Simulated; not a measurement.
# TiN/Be2C/Au: current against voltage, part 3 of 4

Wanted: I(V) for TiN/Be2C/Au. The lower electrode is TiN rock salt(111), the upper one Au fcc(111); the barrier is Be2C fluorite(111) (whole trilayers). In the first transport cell, after relaxation, the nearest pair of electrode and barrier is Ti–Be at 2.49 Å, at a slant, at the lower face and Au–Be at 2.46 Å, along the normal, at the upper one. All share a net of side 3.062 Å, which strains the lower electrode by +1.9 %, the upper one by +4.1 % and the barrier by +0.0 %, against typed lattice constants near PBE's. The first steps treat the bulk electrodes alone.

PBE DFT, plane waves, PAW files (the session's first sound run).

So far. Step 3 (Relaxing the interfaces): The largest force component on a free atom ends at 0.0029 eV/Å. The work functions of the outer faces are 6.41 and 5.18 eV.

## 4. The voltage sweep

This step: PBE DFT, plane waves, PAW files; current against voltage, self-consistent between two reservoirs.

System of this step: TiN/Be2C/Au. The cell holds 39 atoms: 9 Ti, 8 N, 8 Be, 4 C and 10 Au. Its edges and angles: a = 3.062 Å, b = 3.062 Å, c = 66.679 Å, α = 90.0°, β = 90.0°, γ = 120.0°. Regions: left electrode, 17 atoms (9 Ti and 8 N); barrier, 12 atoms (8 Be and 4 C); right electrode, 10 atoms (10 Au). Vacuum lies along c.

Under bias the potential drop changes the barrier, so density and potential are solved anew at each voltage between two reservoirs. The leads must hold the reservoirs as well as the screening charge.

Contents of input.yaml:

```yaml
crystal:
  lattice:
    - [3.062, 0.0, 0.0]
    - [-1.531, 2.6517697864, 0.0]
    - [0.0, 0.0, 66.6785794198]
  atoms:
    - { symbol: Ti, position: [0.66666667, 0.33333333, 0.1049812408] }
    - { symbol: "N", position: [0.0, 0.0, 0.1231316745] }
    - { symbol: Ti, position: [0.33333333, 0.66666667, 0.1412821082] }
    - { symbol: "N", position: [0.66666667, 0.33333333, 0.159432542] }
    - { symbol: Ti, position: [0.0, 0.0, 0.1775829757] }
    - { symbol: "N", position: [0.33333333, 0.66666667, 0.1957334094] }
    - { symbol: Ti, position: [0.66666667, 0.33333333, 0.2138838431] }
    - { symbol: "N", position: [0.0, 0.0, 0.2320342769] }
    - { symbol: Ti, position: [0.33333333, 0.66666667, 0.2501847106] }
    - { symbol: "N", position: [0.66666667, 0.33333333, 0.2683351443] }
    - { symbol: Ti, position: [0.0, 0.0, 0.2864855781] }
    - { symbol: "N", position: [0.33333333, 0.66666667, 0.3046360118] }
    - { symbol: Ti, position: [0.66666667, 0.33333333, 0.3227864455] }
    - { symbol: "N", position: [0.0, 0.0, 0.3409368793] }
    - { symbol: Ti, position: [0.33333333, 0.66666667, 0.359087313] }
    - { symbol: "N", position: [0.66666667, 0.33333333, 0.3772377467] }
    - { symbol: Ti, position: [0.0, 0.0, 0.3927918078] }
    - { symbol: Be, position: [0.33333333, 0.66666667, 0.4190453216] }
    - { symbol: C, position: [0.66666667, 0.33333333, 0.4250886346] }
    - { symbol: Be, position: [0.0, 0.0, 0.4364355781] }
    - { symbol: Be, position: [0.66666667, 0.33333333, 0.4562701993] }
    - { symbol: C, position: [0.0, 0.0, 0.4637383022] }
    - { symbol: Be, position: [0.33333333, 0.66666667, 0.4746505856] }
    - { symbol: Be, position: [0.0, 0.0, 0.4948927966] }
    - { symbol: C, position: [0.33333333, 0.66666667, 0.5023608995] }
    - { symbol: Be, position: [0.66666667, 0.33333333, 0.5132731829] }
    - { symbol: Be, position: [0.33333333, 0.66666667, 0.5335153938] }
    - { symbol: C, position: [0.66666667, 0.33333333, 0.5406591596] }
    - { symbol: Be, position: [0.0, 0.0, 0.5509732334] }
    - { symbol: Au, position: [0.0, 0.0, 0.587879813] }
    - { symbol: Au, position: [0.33333333, 0.66666667, 0.6231662463] }
    - { symbol: Au, position: [0.66666667, 0.33333333, 0.6571478104] }
    - { symbol: Au, position: [0.0, 0.0, 0.6911293745] }
    - { symbol: Au, position: [0.33333333, 0.66666667, 0.7251109386] }
    - { symbol: Au, position: [0.66666667, 0.33333333, 0.7590925028] }
    - { symbol: Au, position: [0.0, 0.0, 0.7930740669] }
    - { symbol: Au, position: [0.33333333, 0.66666667, 0.827055631] }
    - { symbol: Au, position: [0.66666667, 0.33333333, 0.8610371951] }
    - { symbol: Au, position: [0.0, 0.0, 0.8950187592] }
kpoints:
  mp_grid: { grid: [12, 12, 1] }
scf:
  occupations: { method: fermi_dirac, width: 0.1 }
  max_iter: 150
hamiltonian:
  xc: pbe
output:
  current_voltage:
    bias: [0.2, 0.3, -0.2, -0.3]
    kmesh: [24, 24]
    leads: [[7, 9], [34, 35]]
    electrode_ends: [16, 29]
  write_potential: true
  write_density: true
  volumetric_format: npy
  elf: true
```

Run with:

```sh
dft run input.yaml --threads 4 --pin off --max-ram 16384MiB --backend cpu --events-out ev --progress --plain --runs-dir out
```

Numbers of over 12 decimals in the logs are rounded to 6 here.

What it wrote:

```text
[...]
Crystal: 39 atoms, lattice volume = 541.411 Å³
Basis set: ecut = 420 eV, 10531 PW (Γ)
Bands: 224, of which v1, the nominal top of the filled ones, is band 185 counted from 1 (184 counted from 0)
Symmetry: 6 space group operations
[...]
k-points: 19 of 144 (time reversal used)
[...]
SCF iter   1: F=—  HF=-158835.501862 eV  |F-HF|=—  |Δ(HF+E_count)|=         —  Δρ=5.75e-3  dr2=2.57e1  ethr=1.77e-3  ⟨swp⟩=8.2  Hψ=19308  notcnv=0  defer=10
[...]
SCF iter  10: F=-158835.379026 eV  HF=-158835.379026 eV  |F-HF|=3.79e-8  |Δ(HF+E_count)|=   3.17e-8  Δρ=1.73e-6  dr2=6.14e-8  ethr=2.70e-11  ⟨swp⟩=9.4  Hψ=14219  notcnv=0
SCF 1 converged in 10 iterations: F = -158835.379026 eV  dr2 = 6.14e-8
[...]
bias +0 V, iteration  1: dr2 6.05e-1 eV, mean Fermi level 12.1265 eV
bias +0 V, iteration  2: dr2 5.98e-3 eV, mean Fermi level 12.1337 eV
bias +0 V, iteration  3: dr2 3.14e-3 eV, mean Fermi level 12.1340 eV
bias +0 V, iteration  4: dr2 1.51e-4 eV, mean Fermi level 12.1342 eV
bias +0 V, iteration  5: dr2 1.71e-5 eV, mean Fermi level 12.1345 eV
bias +0 V, iteration  6: dr2 3.16e-6 eV, mean Fermi level 12.1346 eV
bias +0 V, iteration  7: dr2 3.35e-7 eV, mean Fermi level 12.1346 eV
bias +0 V, iteration  8: dr2 3.67e-8 eV, mean Fermi level 12.1346 eV
bias +0.2 V, iteration  1: dr2 2.06e1 eV, mean Fermi level 12.0839 eV
bias +0.2 V, iteration  2: dr2 2.95e0 eV, mean Fermi level 12.1121 eV
bias +0.2 V, iteration  3: dr2 1.31e-2 eV, mean Fermi level 12.1308 eV
bias +0.2 V, iteration  4: dr2 3.15e-4 eV, mean Fermi level 12.1321 eV
bias +0.2 V, iteration  5: dr2 2.25e-5 eV, mean Fermi level 12.1324 eV
bias +0.2 V, iteration  6: dr2 3.33e-6 eV, mean Fermi level 12.1325 eV
bias +0.2 V, iteration  7: dr2 8.08e-7 eV, mean Fermi level 12.1326 eV
bias +0.2 V, iteration  8: dr2 7.99e-8 eV, mean Fermi level 12.1326 eV
bias +0.3 V, iteration  1: dr2 2.80e-4 eV, mean Fermi level 12.1314 eV
bias +0.3 V, iteration  2: dr2 2.36e-4 eV, mean Fermi level 12.1319 eV
bias +0.3 V, iteration  3: dr2 6.17e-5 eV, mean Fermi level 12.1320 eV
bias +0.3 V, iteration  4: dr2 4.56e-6 eV, mean Fermi level 12.1321 eV
bias +0.3 V, iteration  5: dr2 7.75e-7 eV, mean Fermi level 12.1322 eV
bias +0.3 V, iteration  6: dr2 1.18e-7 eV, mean Fermi level 12.1322 eV
bias +0.3 V, iteration  7: dr2 4.77e-9 eV, mean Fermi level 12.1322 eV
bias -0.2 V, iteration  1: dr2 3.90e-2 eV, mean Fermi level 12.1383 eV
bias -0.2 V, iteration  2: dr2 2.17e-3 eV, mean Fermi level 12.1384 eV
bias -0.2 V, iteration  3: dr2 1.42e-3 eV, mean Fermi level 12.1385 eV
bias -0.2 V, iteration  4: dr2 1.90e-4 eV, mean Fermi level 12.1386 eV
bias -0.2 V, iteration  5: dr2 2.06e-5 eV, mean Fermi level 12.1386 eV
bias -0.2 V, iteration  6: dr2 5.05e-6 eV, mean Fermi level 12.1385 eV
bias -0.2 V, iteration  7: dr2 3.30e-7 eV, mean Fermi level 12.1385 eV
bias -0.2 V, iteration  8: dr2 7.73e-8 eV, mean Fermi level 12.1385 eV
bias -0.3 V, iteration  1: dr2 1.94e-3 eV, mean Fermi level 12.1410 eV
bias -0.3 V, iteration  2: dr2 1.25e-4 eV, mean Fermi level 12.1410 eV
bias -0.3 V, iteration  3: dr2 7.75e-5 eV, mean Fermi level 12.1410 eV
bias -0.3 V, iteration  4: dr2 9.42e-6 eV, mean Fermi level 12.1410 eV
bias -0.3 V, iteration  5: dr2 5.81e-7 eV, mean Fermi level 12.1410 eV
bias -0.3 V, iteration  6: dr2 1.02e-7 eV, mean Fermi level 12.1410 eV
bias -0.3 V, iteration  7: dr2 4.59e-9 eV, mean Fermi level 12.1410 eV
transmission: 258 of 2562 steps passed
transmission: 514 of 2562 steps passed
[...]
transmission: 2562 of 2562 steps passed
WARN: The output density's exchange-correlation potential varies sharply where the density is thin. Do not read a vacuum level from v_tot or v_xc, or from such a field of the output density. On a cell that repeats whose density bears no net charge and no dipole along the vacuum's axis use v_es (v_loc + v_h of the components); under efield.dipole_correction with no amplitude use v_es + v_field, which holds any externa [...]
SCF converged after 10 iterations
Free energy (F): -158835.379026 eV
[...]
Internal energy: -158834.940559 eV  (E = F + TS)
E sigma→0 (E₀):  -158835.159792 eV
Entropy (-TS):   -0.438467 eV (-11.243 meV/atom)
Fermi energy:    12.124581 eV
[...]
--- Band table (eV; the first three rows and the last of 19) ---
  k-point 0: bands = [... 181 lower, 11.3919, 11.5051, 11.5051, 11.6967, 11.6967, 11.8351, 11.9836, 11.9836, ... 35 higher]
  k-point 1: bands = [... 181 lower, 11.3908, 11.5213, 11.5838, 11.6610, 11.7414, 11.8257, 11.8599, 11.8645, ... 35 higher]
  k-point 2: bands = [... 181 lower, 11.0675, 11.3368, 11.3668, 11.5499, 11.6202, 11.9065, 12.0051, 12.1472, ... 35 higher]
  k-point 18: bands = [... 181 lower, 12.6943, 12.7808, 12.9159, 13.0381, 13.1069, 13.2376, 13.3840, 13.3997, ... 35 higher]
--- Current–voltage curve ---
  leads      : [7, 9] from 7.00 to 25.15 and [34, 35] from 41.55 to 59.68 Å, reservoirs outside 18.55 and 48.14
  electrodes : end at 26.19 and 39.20 Å
  density    : 274 bands, filled at a thermal energy of 1.000e-1 eV; current at 300 K
  bias (V)   current (A)   every other point   every other energy   edges, levels   drop (V)   electrons moved   misfit (meV)   iterations
        +0      0.0000e0            0.0000e0             0.0000e0        0.0000e0     +0.000            0.00e0           55.2   8
      +0.2     6.3807e-7           6.5514e-7            6.3987e-7      7.5750e-12     +0.192           2.04e-3           55.9   8
[...]
-0.2    -4.5636e-7          -4.1271e-7           -4.5544e-7      7.4874e-12     -0.193          -2.82e-3           54.5   8
      -0.3    -6.5056e-7          -6.2694e-7           -6.4834e-7      1.1467e-11     -0.290          -4.45e-3           54.2   7
  At 0 V the conductance is 2.7379e-6 S, 3.3719e13 S/m².
```

It took 27 min on 4 threads of Arm Neoverse V1, shared host; peak memory 5.3 GiB; 1.7 h of CPU time.

Reading the cycles: dr2 is the Hartree energy of the density residual (eV), the measure of convergence; HF is the Harris–Foulkes estimate of the energy, which meets the free energy F at convergence.

Numbers from this step:

* free energy: -158835.3790 eV
* Fermi energy: 12.12 eV
* conductance at zero bias: 3.37e13 S/m²

Checks by voltage:

```csv
bias (V),current density (ampere/m²),current on every other mesh point (ampere),drop across the junction (V),electrons moved,electrons in bound states,"misfit, lower lead (eV)","misfit, upper lead (eV)",iterations
-0.3,-8.01e12,-6.27e-7,-0.2901,-0.004452,0.00202,0.01625,0.05422,7
-0.2,-5.62e12,-4.13e-7,-0.1933,-0.002817,0.001088,0.01542,0.05454,8
0,0,0,0,0,0,0.01427,0.05523,8
0.2,7.86e12,6.55e-7,0.1921,0.002042,7.70e-4,0.01502,0.0559,8
0.3,1.21e13,9.93e-7,0.288,0.002777,0.001949,0.01539,0.05617,7
```

Cell area 8.120 Å^2. Table of current through one cell by bias:

```csv
bias (V),current through one cell (μA)
-0.300,-0.651
-0.200,-0.456
0.000,0
0.200,0.638
0.300,0.983
```

Bias 0 V. Transmission and channels, zone mean against energy, zero at the mean Fermi level:

```
energy (eV)  transmission  channels, left  channels, right
     -0.259        0.0645            1.21            0.851
     -0.233        0.0639            1.23            0.861
     -0.207        0.0626            1.25            0.861
     -0.181        0.0599            1.26            0.882
     -0.155        0.0615            1.28            0.882
     -0.129        0.0484            1.28            0.882
     -0.103        0.0448            1.28            0.882
     -0.078        0.0420            1.28            0.903
     -0.052        0.0425            1.35            0.903
     -0.026        0.0467            1.35            0.903
      0.000        0.0345            1.39            0.903
      0.026        0.0279            1.40            0.903
      0.052        0.0262            1.42            0.903
      0.078        0.0256            1.43            0.903
      0.103        0.0252            1.43            0.903
      0.129        0.0238            1.45            0.901
      0.155        0.0232            1.47            0.901
      0.181        0.0237            1.47            0.901
      0.207        0.0212             1.5            0.901
      0.233        0.0198            1.51            0.901
      0.259        0.0174             1.5            0.911
```

Bias 0.3 V. Transmission and channels, zone mean against energy, zero at the mean Fermi level:

```
energy (eV)  transmission  channels, left  channels, right
     -0.414        0.0381            1.03            0.851
     -0.388        0.0374            1.03            0.861
     -0.362        0.0380            1.09            0.861
     -0.336        0.0412            1.08            0.882
     -0.310        0.0485            1.10            0.882
     -0.259        0.0509            1.18            0.882
     -0.233        0.0472            1.15            0.882
     -0.207        0.0560            1.19            0.903
     -0.181        0.0513            1.21            0.903
     -0.155        0.0522            1.21            0.903
     -0.129        0.0551            1.21            0.903
     -0.103        0.0497            1.21            0.903
     -0.078        0.0472            1.23            0.903
     -0.052        0.0500            1.26            0.903
     -0.026        0.0505            1.26            0.901
      0.000        0.0416            1.28            0.901
      0.026        0.0377            1.28            0.901
      0.052        0.0352            1.28            0.901
      0.078        0.0336            1.30            0.901
      0.103        0.0337            1.35            0.911
      0.129        0.0368            1.35            0.911
      0.155        0.0278            1.39            0.932
      0.181        0.0226            1.40            0.932
      0.207        0.0217            1.42            0.922
      0.233        0.0219            1.43            0.922
      0.259        0.0205            1.43            0.943
      0.310        0.0203            1.47            0.943
      0.336        0.0230            1.49            0.943
      0.362        0.0178            1.51            0.943
      0.388        0.0161            1.48            0.943
      0.414        0.0156            1.52            0.943
```

Bias -0.3 V. Table of transmission and channels, zone mean by energy, zero at the mean Fermi level:

| energy (eV) | transmission | channels, left | channels, right |
| --- | --- | --- | --- |
| -0.414 | 0.0811 | 1.21 | 0.809 |
| -0.388 | 0.0749 | 1.23 | 0.809 |
| -0.362 | 0.0688 | 1.23 | 0.809 |
| -0.336 | 0.0707 | 1.26 | 0.809 |
| -0.310 | 0.0668 | 1.28 | 0.809 |
| -0.284 | 0.0648 | 1.28 | 0.809 |
| -0.259 | 0.0573 | 1.28 | 0.809 |
| -0.233 | 0.0567 | 1.28 | 0.809 |
| -0.207 | 0.0501 | 1.34 | 0.809 |
| -0.181 | 0.0492 | 1.35 | 0.830 |
| -0.155 | 0.0444 | 1.38 | 0.830 |
| -0.129 | 0.0462 | 1.40 | 0.851 |
| -0.103 | 0.0312 | 1.40 | 0.851 |
| -0.078 | 0.0297 | 1.42 | 0.861 |
| -0.052 | 0.0301 | 1.43 | 0.882 |
| -0.026 | 0.0271 | 1.45 | 0.882 |
| 0.000 | 0.0265 | 1.47 | 0.882 |
| 0.026 | 0.0257 | 1.47 | 0.882 |
| 0.052 | 0.0285 | 1.49 | 0.882 |
| 0.078 | 0.0227 | 1.51 | 0.903 |
| 0.103 | 0.0197 | 1.48 | 0.903 |
| 0.129 | 0.0190 | 1.52 | 0.903 |
| 0.155 | 0.0188 | 1.52 | 0.903 |
| 0.181 | 0.0184 | 1.53 | 0.903 |
| 0.207 | 0.0194 | 1.55 | 0.903 |
| 0.233 | 0.0208 | 1.58 | 0.903 |
| 0.259 | 0.0199 | 1.62 | 0.901 |
| 0.284 | 0.0169 | 1.62 | 0.901 |
| 0.310 | 0.0147 | 1.66 | 0.901 |
| 0.336 | 0.0144 | 1.65 | 0.901 |
| 0.362 | 0.0146 | 1.69 | 0.901 |
| 0.388 | 0.0150 | 1.69 | 0.911 |
| 0.414 | 0.0155 | 1.71 | 0.911 |

Hartree potential energy less that at 0 V, planar mean against z:

| z (Å) | 0.2 V (eV) | 0.3 V (eV) | -0.2 V (eV) | -0.3 V (eV) |
| --- | --- | --- | --- | --- |
| 0.0 | 0.00239 | 0.00519 | -7.5e-4 | -2.6e-4 |
| 2.5 | 0.0515 | 0.0786 | -0.0483 | -0.0714 |
| 5.0 | 0.0947 | 0.143 | -0.0921 | -0.137 |
| 7.5 | 0.0978 | 0.147 | -0.0959 | -0.143 |
| 10.0 | 0.0978 | 0.147 | -0.0960 | -0.143 |
| 12.5 | 0.0974 | 0.147 | -0.0957 | -0.143 |
| 15.0 | 0.0964 | 0.145 | -0.0940 | -0.141 |
| 17.5 | 0.0953 | 0.144 | -0.0919 | -0.137 |
| 20.0 | 0.0953 | 0.144 | -0.0931 | -0.139 |
| 22.5 | 0.0944 | 0.142 | -0.0923 | -0.138 |
| 25.0 | 0.0948 | 0.143 | -0.0924 | -0.138 |
| 27.5 | 0.0880 | 0.132 | -0.0882 | -0.132 |
| 30.0 | 0.0568 | 0.0830 | -0.0628 | -0.0960 |
| 32.5 | 0.0157 | 0.0184 | -0.0299 | -0.0491 |
| 35.0 | -0.0260 | -0.0458 | 0.00678 | 0.00444 |
| 37.5 | -0.0684 | -0.106 | 0.0614 | 0.0902 |
| 40.0 | -0.0942 | -0.141 | 0.0955 | 0.144 |
| 42.5 | -0.0960 | -0.143 | 0.0982 | 0.148 |
| 45.0 | -0.0972 | -0.145 | 0.100 | 0.151 |
| 47.5 | -0.0963 | -0.144 | 0.100 | 0.151 |
| 50.0 | -0.0975 | -0.145 | 0.101 | 0.153 |
| 52.5 | -0.100 | -0.149 | 0.103 | 0.155 |
| 55.0 | -0.103 | -0.153 | 0.104 | 0.157 |
| 57.5 | -0.103 | -0.154 | 0.104 | 0.157 |
| 60.0 | -0.102 | -0.153 | 0.105 | 0.157 |
| 62.5 | -0.0790 | -0.117 | 0.0785 | 0.118 |
| 65.0 | -0.0307 | -0.0443 | 0.0312 | 0.0476 |

All 5 points reached self-consistency. On every other mesh point the currents change by up to 10 %. The leads' potential repeats within 56 meV, on the large side, so longer leads could move the currents.

(Continued in part 4 of 4.)

[Logs are printed without paths, hosts, clocks, repeated set-up lines and the standing remarks that a program may print on its own settings, such as how far it seeks lower states.]

[Hosts, paths, dates, database ids (printed as entryN), source tags and the programs' standing remarks are cut or masked in the printed files.]
